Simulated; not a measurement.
## Stretching the V chain started as a zigzag

Aim: how do moment and conductance of the V chain started as a zigzag follow its length?

Program: an electronic-structure code. Level of theory: DFT PBE, plane waves, PAW; relaxation of a chain's period, in the first sound run; inputs show where later runs differ. Results are calculated unless marked as measured.

Report form: the programs' logs are mostly left out.

In doubt: warnings of the run leave room for a lower electronic state (steps 3, 4, 5, 6, 7, 8), so energies may not be the lowest and differences between runs may mislead.

## 1. The starting structure

The cell holds 2 atoms: 2 V. Its edges and angles: a = 9.000 Å, b = 7.500 Å, c = 5.133 Å, α = 90.0°, β = 90.0°, γ = 90.0°. Vacuum lies along a and b. The structure's axis is c.

## 2. The relaxed wire

Band widths follow the bond lengths, so the chain is relaxed first. The atoms and the third cell vector are free; the box across stays fixed as vacuum. Moments are seeded so that a magnetic state can form if it lies lower. A Fermi-Dirac smearing is set since the result may be a metal. The pressure printed is a third of the stress's trace over the whole box, vacuum included; only the stress along the axis is relaxed.

Input file input.yaml:

```yaml
crystal:
  lattice:
    - [9.0, 0.0, 0.0]
    - [0.0, 7.5, 0.0]
    - [0.0, 0.0, 5.1334573049]
  atoms:
    - { symbol: V, position: [0.424180343, 0.5, 0.0], spin: 3.0 }
    - { symbol: V, position: [0.575819657, 0.5, 0.5], spin: 3.0 }
magnetization:
  spin_polarized: true
kpoints:
  mp_grid: { grid: [1, 1, 16] }
scf:
  occupations: { method: fermi_dirac, width: 0.05 }
hamiltonian:
  xc: pbe
relax:
  cell: { fix: [a, b, alpha, beta, gamma] }
  max_steps: 60
```

Started as:

```
dft run input.yaml --threads 4 --pin off --max-ram 8192MiB --backend cpu --events-out ev --progress --plain --runs-dir out
```

Run time: 14 s. Hardware: 4 threads of Arm Neoverse V2, shared host; peak memory 0.63 GiB; 53 s of CPU time.

The steps of the relaxation:

```tsv
step	energy less that of the first step (eV)	largest force component (eV/Å)	pressure (GPa)	volume (Å³)
1	0.0000	0.7647	-0.84	346.51
2	-0.1918	0.0794	-0.47	339.37
3	-0.2502	0.2131	-0.17	326.52
4	-0.2853	0.1840	-0.06	314.63
5	-0.2961	0.0572	-0.15	307.96
6	-0.2967	0.0013	-0.10	307.37
7*	-0.2952	0.0016	-0.10	307.37
```

Relaxation steps marked * repeat the geometry before them on a plane-wave basis chosen anew for their cell, so energy and pressure can jump there.

The run keeps the 8 symmetry operations that it works with, so distortions that break them were not tested.

```tsv
cell as run	before	after	change
c (Å)	5.133	4.554	-11.3 %
```

The atoms that moved most (Å, along periodic axes as changes of fractional coordinates times the final cell, across vacuum about the mean position):

```tsv
atom	dx	dy	dz	length
V1	0.043	0.000	0.000	0.043
V2	-0.043	0.000	0.000	0.043
```

The relaxed structure:

```
V
1.0
     9.00000    0.00000    0.00000
     0.00000    7.50000    0.00000
     0.00000    0.00000    4.55360
V
2
Direct
  0.42900 0.50000 0.00000
  0.57100 0.50000 0.50000
```

This step gave:

* energy at zero smearing: -5817.1163 eV
* total moment: 8.116 μB
* absolute moment: 8.116 μB
* cell length along the wire: 4.554 Å

Site moment by atom:

```tsv
atom	site moment (μB)
V1	3.01
V2	3.01
```

The cell's length comes to 4.554 Å with an absolute moment of 8.12 μB a cell.

## 3. Strain along the wire, period over the relaxed period 0.88, k-mesh 1×1×20

This step: DFT PBE, plane waves, PAW; relaxation at a fixed period.

The period is set to 0.88 times the relaxed one and the atoms relax within it: the two rows can move towards or away from each other, so bond angles take up part of the strain.

The cell differs from the one that the last finished run ended in (c 4.554 → 4.007 Å).

input.yaml, the sections that differ from step 2:

```yaml
crystal:
  lattice:
    - [9.0, 0.0, 0.0]
    - [0.0, 7.5, 0.0]
    - [0.0, 0.0, 4.0071694966]
  atoms:
    - { symbol: V, position: [0.428996496, 0.5, 0.0], spin: 3.01 }
    - { symbol: V, position: [0.571003504, 0.5, 0.5], spin: 3.01 }
kpoints:
  mp_grid: { grid: [1, 1, 20] }
relax:
  max_steps: 40
# magnetization, scf, hamiltonian: as in step 2
```

It took 7.6 s on 4 threads; peak memory 0.56 GiB.

The steps of the relaxation:

```tsv
step	energy less that of the first step (eV)	largest force component (eV/Å)
1	0.0000	0.7544
2	-0.0590	0.3500
3	-0.0719	0.0985
4	-0.0729	0.0010
5	-0.0729	0.0010
```

The run keeps the 8 symmetry operations that it works with, so distortions that break them were not tested.

The atoms that moved most (Å):

```tsv
atom	dx	dy	dz	length
V1	-0.092	0.000	0.000	0.092
V2	0.092	0.000	0.000	0.092
```

Final coordinates:

```xyz
2
Lattice="9.0000 0.0000 0.0000 0.0000 7.5000 0.0000 0.0000 0.0000 4.0072" Properties=species:S:1:pos:R:3
V     3.7694    3.7500    0.0000
V     5.2306    3.7500    2.0036
```

This step gave:

* energy at zero smearing: -5817.2983 eV
* total moment: 6.475 μB
* absolute moment: 6.531 μB

Site moment by atom:

```tsv
atom	site moment (μB)
V1	2.44
V2	2.44
```

The relaxation ends 36 meV an atom lower, with a largest force component of 0.0010 eV/Å.

## 4. At a set period, period over the relaxed period 0.88, k-mesh 1×1×20

This step: DFT PBE, plane waves, PAW; channels and complex bands of a perfect chain.

The period is set to 0.88 times the relaxed one: the two rows can move towards or away from each other, so bond angles take up part of the strain.

input.yaml, the sections that differ from step 3:

```yaml
crystal:
  lattice:
    - [9.0, 0.0, 0.0]
    - [0.0, 7.5, 0.0]
    - [0.0, 0.0, 4.0071694966]
  atoms:
    - { symbol: V, position: [0.4188207638, 0.5, 0.0], spin: 2.44 }
    - { symbol: V, position: [0.5811792362, 0.5, 0.5], spin: 2.44 }
output:
  transmission:
    e_range: [-2, 2]
    de: 0.035
    kmesh: [1, 1]
    reduced_basis: true
    leads: [[0, 0]]
  stress: true
# magnetization, kpoints, scf, hamiltonian: as in step 3
# relax: removed
```

The job ended after 52 s (4 threads; peak memory 0.68 GiB).

This step gave:

- channels at the energy nearest the Fermi level, spin up: 2
- channels at the energy nearest the Fermi level, spin down: 2
- conductance of the lead as this run defines it: 2.004 G₀
- band gap: 0 eV

Open channels of the lead against energy, zero at the Fermi level:

```tsv
energy (eV)	spin up	spin down
-2.00	3	1
-1.90	2	1
-1.79	1	1
-1.69	1	1
-1.58	3	1
-1.48	3	1
-1.37	4	1
-1.23	3	1
-1.12	3	1
-1.02	2	1
-0.92	0	1
-0.81	0	1
-0.70	0	1
-0.60	2	1
-0.49	2	2
-0.39	3	2
-0.28	3	2
-0.18	3	2
-0.07	2	2
-0.01	2	2
0.07	2	2
0.17	2	2
0.28	2	0
0.38	2	0
0.48	2	2
0.59	1	4
0.69	2	5
0.80	2	5
0.91	2	5
1.01	3	3
1.11	3	3
1.22	3	2
1.36	3	1
1.47	3	1
1.57	3	1
1.68	1	3
1.78	1	3
1.89	1	3
1.99	3	3
```

At the computed energy nearest the Fermi level there are 2 spin-up and 2 spin-down channels, and the thermal average gives 2.00 G₀.

## 5. At a strained period, period over the relaxed period 0.92, k-mesh 1×1×20

This step: DFT PBE, plane waves, PAW; relaxation at a fixed period.

The period is set to 0.92 times the relaxed one and the atoms relax within it: the two rows can move towards or away from each other, so bond angles take up part of the strain.

The cell differs from the one that the last finished run ended in (c 4.007 → 4.189 Å).

input.yaml, the sections that differ from step 4:

```yaml
crystal:
  lattice:
    - [9.0, 0.0, 0.0]
    - [0.0, 7.5, 0.0]
    - [0.0, 0.0, 4.1893135646]
  atoms:
    - { symbol: V, position: [0.428996496, 0.5, 0.0], spin: 3.01 }
    - { symbol: V, position: [0.571003504, 0.5, 0.5], spin: 3.01 }
relax:
  max_steps: 40
# magnetization, kpoints, scf, hamiltonian: as in step 4
# output: removed
```

It took 8 s on 4 threads; peak memory 0.58 GiB.

Step by step:

```tsv
step	energy less that of the first step (eV)	largest force component (eV/Å)
1	0.0000	0.6188
2	-0.0515	0.1668
3	-0.0546	0.0423
4	-0.0548	0.0006
5	-0.0548	0.0006
```

The run keeps the 8 symmetry operations that it works with, so distortions that break them were not tested.

The atoms that moved most (Å):

```tsv
atom	dx	dy	dz	length
V1	-0.081	0.000	0.000	0.081
V2	0.081	0.000	0.000	0.081
```

Final coordinates:

```cif
data_structure
_symmetry_space_group_name_H-M 'P 1'
_symmetry_Int_Tables_number 1
_cell_length_a 9.0000
_cell_length_b 7.5000
_cell_length_c 4.1893
_cell_angle_alpha 90.000
_cell_angle_beta 90.000
_cell_angle_gamma 90.000
_cell_volume 282.78
loop_
_atom_site_label
_atom_site_type_symbol
_atom_site_fract_x
_atom_site_fract_y
_atom_site_fract_z
_atom_site_occupancy
V1 V 0.41998 0.50000 0.00000 1
V2 V 0.58002 0.50000 0.50000 1
```

The relaxation ends 27 meV an atom lower, with a largest force component of 6.2e-4 eV/Å.

## 6. At a set period, period over the relaxed period 0.92, k-mesh 1×1×20

This step: DFT PBE, plane waves, PAW; channels and complex bands of a perfect chain.

The period is set to 0.92 times the relaxed one: the two rows can move towards or away from each other, so bond angles take up part of the strain.

input.yaml, the sections that differ from step 5:

```yaml
crystal:
  lattice:
    - [9.0, 0.0, 0.0]
    - [0.0, 7.5, 0.0]
    - [0.0, 0.0, 4.1893135646]
  atoms:
    - { symbol: V, position: [0.4199825288, 0.5, 0.0], spin: 2.58 }
    - { symbol: V, position: [0.5800174712, 0.5, 0.5], spin: 2.58 }
output:
  transmission:
    e_range: [-2, 2]
    de: 0.035
    kmesh: [1, 1]
    reduced_basis: true
    leads: [[0, 0]]
  stress: true
# magnetization, kpoints, scf, hamiltonian: as in step 5
# relax: removed
```

Wall time 58 s (4 threads); peak memory 0.74 GiB.

At the computed energy nearest the Fermi level there are 2 spin-up and 2 spin-down channels, and the thermal average gives 2.00 G₀.

## 7. Strain along the wire, period over the relaxed period 0.96, k-mesh 1×1×19

This step: DFT PBE, plane waves, PAW; relaxation at a fixed period.

The period is set to 0.96 times the relaxed one and the atoms relax within it: the two rows can move towards or away from each other, so bond angles take up part of the strain.

The cell differs from the one that the last finished run ended in (c 4.189 → 4.371 Å).

input.yaml, the sections that differ from step 6:

```yaml
crystal:
  lattice:
    - [9.0, 0.0, 0.0]
    - [0.0, 7.5, 0.0]
    - [0.0, 0.0, 4.3714576326]
  atoms:
    - { symbol: V, position: [0.428996496, 0.5, 0.0], spin: 3.01 }
    - { symbol: V, position: [0.571003504, 0.5, 0.5], spin: 3.01 }
kpoints:
  mp_grid: { grid: [1, 1, 19] }
relax:
  max_steps: 40
# magnetization, scf, hamiltonian: as in step 6
# output: removed
```

Wall time 5.4 s (4 threads); peak memory 0.58 GiB; 20 s of CPU time.

Relaxation path:

```tsv
step	energy less that of the first step (eV)	largest force component (eV/Å)
1	0.0000	0.3836
2	-0.0215	0.0081
3	-0.0215	0.0083
```

The run keeps the 8 symmetry operations that it works with, so distortions that break them were not tested.

The atoms that moved most (Å):

```tsv
atom	dx	dy	dz	length
V1	-0.057	0.000	0.000	0.057
V2	0.057	0.000	0.000	0.057
```

Final coordinates:

```cif
data_structure
_symmetry_space_group_name_H-M 'P 1'
_symmetry_Int_Tables_number 1
_cell_length_a 9.0000
_cell_length_b 7.5000
_cell_length_c 4.3715
_cell_angle_alpha 90.000
_cell_angle_beta 90.000
_cell_angle_gamma 90.000
_cell_volume 295.07
loop_
_atom_site_label
_atom_site_type_symbol
_atom_site_fract_x
_atom_site_fract_y
_atom_site_fract_z
_atom_site_occupancy
V1 V 0.42268 0.50000 0.00000 1
V2 V 0.57732 0.50000 0.50000 1
```

The relaxation ends 11 meV an atom lower, with a largest force component of 0.0083 eV/Å.

## 8. The chain at a fixed length, period over the relaxed period 0.96, k-mesh 1×1×19

This step: DFT PBE, plane waves, PAW; channels and complex bands of a perfect chain.

The period is set to 0.96 times the relaxed one: the two rows can move towards or away from each other, so bond angles take up part of the strain.

input.yaml, the sections that differ from step 7:

```yaml
crystal:
  lattice:
    - [9.0, 0.0, 0.0]
    - [0.0, 7.5, 0.0]
    - [0.0, 0.0, 4.3714576326]
  atoms:
    - { symbol: V, position: [0.422677354, 0.5, 0.0], spin: 2.98 }
    - { symbol: V, position: [0.577322646, 0.5, 0.5], spin: 2.98 }
output:
  transmission:
    e_range: [-2, 2]
    de: 0.035
    kmesh: [1, 1]
    reduced_basis: true
    leads: [[0, 0]]
  stress: true
# magnetization, kpoints, scf, hamiltonian: as in step 7
# relax: removed
```

It took 55 s on 4 threads; peak memory 0.77 GiB.

At the computed energy nearest the Fermi level there are 2 spin-up and 1 spin-down channels, and the thermal average gives 1.44 G₀.

## 9. Strain along the wire, period over the relaxed period 1, k-mesh 1×1×18

This step: DFT PBE, plane waves, PAW; relaxation at a fixed period.

The period is set to 1.0 times the relaxed one and the atoms relax within it, as the point of reference.

input.yaml, the sections that differ from step 8:

```yaml
crystal:
  lattice:
    - [9.0, 0.0, 0.0]
    - [0.0, 7.5, 0.0]
    - [0.0, 0.0, 4.5536017007]
  atoms:
    - { symbol: V, position: [0.428996496, 0.5, 0.0], spin: 3.01 }
    - { symbol: V, position: [0.571003504, 0.5, 0.5], spin: 3.01 }
kpoints:
  mp_grid: { grid: [1, 1, 18] }
relax:
  max_steps: 40
# magnetization, scf, hamiltonian: as in step 8
# output: removed
```

Run time: 3.3 s. Hardware: 4 threads; peak memory 0.6 GiB.

Hardly anything moved in the relaxation; the energy changed by under 0.2 meV an atom.

## 10. At a set period, period over the relaxed period 1, k-mesh 1×1×18

This step: DFT PBE, plane waves, PAW; channels and complex bands of a perfect chain.

The period is set to 1.0 times the relaxed one, as the point of reference.

Edit input.yaml of step 9 so:

```diff
@@ -16,3 +16,9 @@
   xc: pbe
-relax:
-  max_steps: 40
+output:
+  transmission:
+    e_range: [-2, 2]
+    de: 0.035
+    kmesh: [1, 1]
+    reduced_basis: true
+    leads: [[0, 0]]
+  stress: true
```

The job ended after 51 s (4 threads; peak memory 0.7 GiB; 3 min of CPU time).

At the computed energy nearest the Fermi level there are 2 spin-up and 1 spin-down channels, and the thermal average gives 1.51 G₀.

## 11. At a strained period, period over the relaxed period 1.04, k-mesh 1×1×17

This step: DFT PBE, plane waves, PAW; relaxation at a fixed period.

The period is set to 1.04 times the relaxed one and the atoms relax within it: the two rows can move towards or away from each other, so bond angles take up part of the strain.

The cell differs from the one that the last finished run ended in (c 4.554 → 4.736 Å).

input.yaml, the sections that differ from step 10:

```yaml
crystal:
  lattice:
    - [9.0, 0.0, 0.0]
    - [0.0, 7.5, 0.0]
    - [0.0, 0.0, 4.7357457687]
  atoms:
    - { symbol: V, position: [0.428996496, 0.5, 0.0], spin: 3.01 }
    - { symbol: V, position: [0.571003504, 0.5, 0.5], spin: 3.01 }
kpoints:
  mp_grid: { grid: [1, 1, 17] }
relax:
  max_steps: 40
# magnetization, scf, hamiltonian: as in step 10
# output: removed
```

It took 5.6 s on 4 threads; peak memory 0.59 GiB; 21 s of CPU time.

The relaxation ends 6.4 meV an atom lower, with a largest force component of 0.0046 eV/Å.

## 12. The chain at a fixed length, period over the relaxed period 1.04, k-mesh 1×1×17

This step: DFT PBE, plane waves, PAW; channels and complex bands of a perfect chain.

The period is set to 1.04 times the relaxed one: the two rows can move towards or away from each other, so bond angles take up part of the strain.

input.yaml, the sections that differ from step 11:

```yaml
crystal:
  lattice:
    - [9.0, 0.0, 0.0]
    - [0.0, 7.5, 0.0]
    - [0.0, 0.0, 4.7357457687]
  atoms:
    - { symbol: V, position: [0.4342201047, 0.5, 0.0], spin: 3.02 }
    - { symbol: V, position: [0.5657798953, 0.5, 0.5], spin: 3.02 }
output:
  transmission:
    e_range: [-2, 2]
    de: 0.035
    kmesh: [1, 1]
    reduced_basis: true
    leads: [[0, 0]]
  stress: true
# magnetization, kpoints, scf, hamiltonian: as in step 11
# relax: removed
```

Elapsed: 49 s, on 4 threads; peak memory 0.69 GiB.

At the computed energy nearest the Fermi level there are 2 spin-up and 1 spin-down channels, and the thermal average gives 1.59 G₀. The change of length costs 0.020 eV a cell and leaves an absolute moment of 8.10 μB a cell.

## 13. Strain along the wire, period over the relaxed period 1.08, k-mesh 1×1×17

This step: DFT PBE, plane waves, PAW; relaxation at a fixed period.

The period is set to 1.08 times the relaxed one and the atoms relax within it: the two rows can move towards or away from each other, so bond angles take up part of the strain.

The cell differs from the one that the last finished run ended in (c 4.736 → 4.918 Å).

input.yaml, the sections that differ from step 12:

```yaml
crystal:
  lattice:
    - [9.0, 0.0, 0.0]
    - [0.0, 7.5, 0.0]
    - [0.0, 0.0, 4.9178898367]
  atoms:
    - { symbol: V, position: [0.428996496, 0.5, 0.0], spin: 3.01 }
    - { symbol: V, position: [0.571003504, 0.5, 0.5], spin: 3.01 }
relax:
  max_steps: 40
# magnetization, kpoints, scf, hamiltonian: as in step 12
# output: removed
```

Elapsed: 6.5 s, on 4 threads; peak memory 0.61 GiB.

The relaxation ends 21 meV an atom lower, with a largest force component of 0.0073 eV/Å.

## 14. The chain at a fixed length, period over the relaxed period 1.08, k-mesh 1×1×17

This step: DFT PBE, plane waves, PAW; channels and complex bands of a perfect chain.

The period is set to 1.08 times the relaxed one: the two rows can move towards or away from each other, so bond angles take up part of the strain.

input.yaml, the sections that differ from step 13:

```yaml
crystal:
  lattice:
    - [9.0, 0.0, 0.0]
    - [0.0, 7.5, 0.0]
    - [0.0, 0.0, 4.9178898367]
  atoms:
    - { symbol: V, position: [0.4391399411, 0.5, 0.0], spin: 3.05 }
    - { symbol: V, position: [0.5608600589, 0.5, 0.5], spin: 3.05 }
output:
  transmission:
    e_range: [-2, 2]
    de: 0.035
    kmesh: [1, 1]
    reduced_basis: true
    leads: [[0, 0]]
  stress: true
# magnetization, kpoints, scf, hamiltonian: as in step 13
# relax: removed
```

Elapsed: 54 s, on 4 threads; peak memory 0.72 GiB.

At the computed energy nearest the Fermi level there are 3 spin-up and 1 spin-down channels, and the thermal average gives 1.77 G₀. The change of length costs 0.068 eV a cell and leaves an absolute moment of 8.11 μB a cell.

Between step 12 and this run (other starting moments and period over the relaxed period 1.08) the value for the conductance of the lead as this run defines it moves from 1.59 G₀ to 1.77 G₀ (+11 %).

## 15. Strain along the wire, period over the relaxed period 1.13, k-mesh 1×1×16

This step: DFT PBE, plane waves, PAW; relaxation at a fixed period.

The period is set to 1.13 times the relaxed one and the atoms relax within it: the two rows can move towards or away from each other, so bond angles take up part of the strain.

The cell differs from the one that the last finished run ended in (c 4.918 → 5.146 Å).

input.yaml, the sections that differ from step 14:

```yaml
crystal:
  lattice:
    - [9.0, 0.0, 0.0]
    - [0.0, 7.5, 0.0]
    - [0.0, 0.0, 5.1455699217]
  atoms:
    - { symbol: V, position: [0.428996496, 0.5, 0.0], spin: 3.01 }
    - { symbol: V, position: [0.571003504, 0.5, 0.5], spin: 3.01 }
kpoints:
  mp_grid: { grid: [1, 1, 16] }
relax:
  max_steps: 40
# magnetization, scf, hamiltonian: as in step 14
# output: removed
```

The job ended after 7.1 s (4 threads; peak memory 0.63 GiB).

The relaxation ends 43 meV an atom lower, with a largest force component of 0.0040 eV/Å.

(Part 1 of 2 ends here.)

[Logs are printed without paths, hosts, clocks, repeated set-up lines and the standing remarks that a program may print on its own settings, such as how far it seeks lower states.]

[Hosts, paths, dates, database ids (printed as entryN), source tags and the programs' standing remarks are cut or masked in the printed files.]
